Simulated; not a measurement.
# Simulated STM of Rh(110)-(2x1)-Mn, hollow site, part 2 of 2

Aim: Tersoff-Hamann images and vacuum spectra of Rh(110)-(2x1)-Mn, hollow site.

Plane-wave DFT, LDA, built-in PAW (the session's first sound run).

So far, work function, upper face (eV): step 2 (relaxing the slab) 4.23; step 3 (images and spectra) 4.22.

## 4. Varying the input

A run with a changed input: it repeats the earlier run that gave the images with kpoints.mp_grid.grid from [16, 12, 1] to [4, 3, 1]; its output block differs too.

input.yaml reads:

```yaml
crystal:
  lattice:
    - [3.8, 0.0, 0.0]
    - [0.0, 5.374011537, 0.0]
    - [0.0, 0.0, 24.0464181861]
  atoms:
    - { symbol: Rh, position: [0.0, 0.0, 0.3534829983] }
    - { symbol: Rh, position: [0.0, 0.5, 0.3534829983] }
    - { symbol: Rh, position: [0.5, 0.25, 0.4093542252] }
    - { symbol: Rh, position: [0.5, 0.75, 0.4093542252] }
    - { symbol: Rh, position: [0.0, -0.000808809, 0.4601753855] }
    - { symbol: Rh, position: [0.0, 0.500808809, 0.4601753855] }
    - { symbol: Rh, position: [0.5, 0.25, 0.5175102378] }
    - { symbol: Rh, position: [0.5, 0.75, 0.520368318] }
    - { symbol: Rh, position: [0.0, 0.000897946, 0.5692795257] }
    - { symbol: Rh, position: [0.0, 0.499102054, 0.5692795257] }
    - { symbol: Mn, position: [0.5, 0.25, 0.6163684811], spin: 3.5 }
magnetization:
  spin_polarized: true
kpoints:
  mp_grid: { grid: [4, 3, 1] }
hamiltonian:
  xc: lda
scf:
  occupations: { method: fermi_dirac, width: 0.05 }
  convergence: { dr2_threshold: 1.0e-09 }
  n_extra_bands: 23
efield:
  axis: 3
  dipole_correction: true
  ramp_position: 0.97
  ramp_width: 0.06
output:
  band_densities: [{ e_range: [-0.5, 0] }, { e_range: [0, 0.5] }]
  write_potential: true
  write_density: true
  volumetric_format: npy
```

Launch:

```sh
$ dft run input.yaml --threads 4 --pin off --max-ram 6144MiB --backend cpu --events-out ev --progress --plain --runs-dir out
```

Wall time 29 s (4 threads of Intel Xeon Platinum 8375C at 2.90GHz (Ice Lake), shared host); peak memory 1.8 GiB.

```csv
quantity,this run,earlier run,difference
"work function, upper face (eV)",4.246,4.215,0.031
"work function, lower face (eV)",4.982,4.965,0.016
dipole along the normal (e·Å),0.08302,0.08463,-0.0016
total moment (μB),3.471,3.358,0.11
decay constant at -0.5 V (Å⁻¹),1.090,1.108,-0.017
"corrugation at -0.5 V, setpoint from 3 Å (Å)",0.7128,0.6335,0.079
"corrugation at -0.5 V, setpoint from 3 Å, polarised tip (Å)",0.7811,0.6989,0.082
decay constant at +0.5 V (Å⁻¹),1.096,1.085,0.011
"corrugation at +0.5 V, setpoint from 3 Å (Å)",0.8352,0.9183,-0.083
```

What moves beyond 0.01 in its unit (for the dipole 0.5 % and 5e-5 e·Å, for corrugations under 0.1 Å a tenth of their size): corrugation at +0.5 V, setpoint from 3 Å (-0.0831 Å), corrugation at -0.5 V, setpoint from 3 Å, polarised tip (+0.0822 Å), corrugation at -0.5 V, setpoint from 3 Å (+0.0793 Å), total moment (+0.113 μB) and dipole along the normal (-0.00161 e·Å), among others.

The change shows in the results, which are not taken further.

## 5. The same run with other settings

This step: plane-wave DFT, LDA, built-in PAW; Tersoff-Hamann images, but for the change named below.

Another changed input: it repeats the earlier run that gave the images with basis.xc_grid to 4, scf.eigensolver.kind to davidson, basis.precision to f64 and magnetization from spin_polarized: true removed; its output block differs too.

input.yaml, as its differences from that of step 4:

```diff
@@ -16,7 +16,5 @@
     - { symbol: Rh, position: [0.0, 0.499102054, 0.5692795257] }
-    - { symbol: Mn, position: [0.5, 0.25, 0.6163684811], spin: 3.5 }
-magnetization:
-  spin_polarized: true
+    - { symbol: Mn, position: [0.5, 0.25, 0.6163684811] }
 kpoints:
-  mp_grid: { grid: [4, 3, 1] }
+  mp_grid: { grid: [16, 12, 1] }
 hamiltonian:
@@ -27,2 +25,3 @@
   n_extra_bands: 23
+  eigensolver: { kind: davidson }
 efield:
@@ -37 +36,4 @@
   volumetric_format: npy
+basis:
+  xc_grid: 4
+  precision: f64
```

Wall time 2.8 min (4 threads); peak memory 3.5 GiB; 11 min of CPU time.

```csv
quantity,this run,earlier run,difference
"work function, upper face (eV)",4.243,4.215,0.028
"work function, lower face (eV)",4.925,4.965,-0.040
dipole along the normal (e·Å),0.07703,0.08463,-0.0076
total moment (μB),0,3.358,-3.4
decay constant at -0.5 V (Å⁻¹),1.162,1.108,0.054
"corrugation at -0.5 V, setpoint from 3 Å (Å)",0.5054,0.6335,-0.13
decay constant at +0.5 V (Å⁻¹),1.054,1.085,-0.031
"corrugation at +0.5 V, setpoint from 3 Å (Å)",0.9053,0.9183,-0.013
```

What moves beyond 0.01 in its unit (for the dipole 0.5 % and 5e-5 e·Å, for corrugations under 0.1 Å a tenth of their size): total moment (-3.36 μB), dipole along the normal (-0.0076 e·Å), corrugation at -0.5 V, setpoint from 3 Å (-0.128 Å), decay constant at -0.5 V (+0.0541 Å⁻¹) and work function, lower face (-0.0398 eV), among others.

The change shows in the results, which are not taken further.

## 6. Summary of results

```
work function                                                       : 4.22 eV
filled states, sample bias -0.1 V, setpoint the mean density at 3 Å : corrugation 0.64 Å, highest over Mn
filled states, sample bias -0.1 V, setpoint the mean density at 5 Å : corrugation 0.26 Å, highest over Mn
filled states, sample bias -0.5 V, setpoint the mean density at 3 Å : corrugation 0.63 Å, highest over Mn
filled states, sample bias -0.5 V, setpoint the mean density at 5 Å : corrugation 0.25 Å, highest over Mn
filled states, sample bias -1 V, setpoint the mean density at 3 Å   : corrugation 0.59 Å, highest over Mn
filled states, sample bias -1 V, setpoint the mean density at 5 Å   : corrugation 0.25 Å, highest over Mn
empty states, sample bias +0.1 V, setpoint the mean density at 3 Å  : corrugation 0.78 Å, highest over Mn
empty states, sample bias +0.1 V, setpoint the mean density at 5 Å  : corrugation 0.31 Å, highest over Mn
empty states, sample bias +0.5 V, setpoint the mean density at 3 Å  : corrugation 0.92 Å, highest over Mn
empty states, sample bias +0.5 V, setpoint the mean density at 5 Å  : corrugation 0.45 Å, highest over Mn
empty states, sample bias +1 V, setpoint the mean density at 3 Å    : corrugation 0.80 Å, highest over Mn
empty states, sample bias +1 V, setpoint the mean density at 5 Å    : corrugation 0.39 Å, highest over Mn
```

**Reading.** The bright spots lie over Mn in the filled states and over Mn in the empty states, with corrugations from 0.25 to 0.92 Å. Between 3 and 5 Å the density falls as exp(−2κz) with κ from 1.07 to 1.14 Å⁻¹, so the current drops by a factor of 8.5 to 9.7 per ångström. A spin-polarised tip changes the corrugation; over all biases run the largest change is from 0.78 to 0.91 Å. Windows of 0.1 eV or less hold few states of the mesh, so their images are sensitive to sampling. The Tersoff-Hamann model takes an s-wave tip and leaves out forces between tip and sample. The in-plane cell was held at the value typed in, not relaxed. The magnetic order is the one reached from the typed start; other orders were not compared. Spin-orbit coupling is left out, which matters for the bands of elements this heavy.

[Logs are printed without paths, hosts, clocks, repeated set-up lines and the standing remarks that a program may print on its own settings, such as how far it seeks lower states.]

[Hosts, paths, dates, database ids (printed as entryN), source tags and the programs' standing remarks are cut or masked in the printed files.]
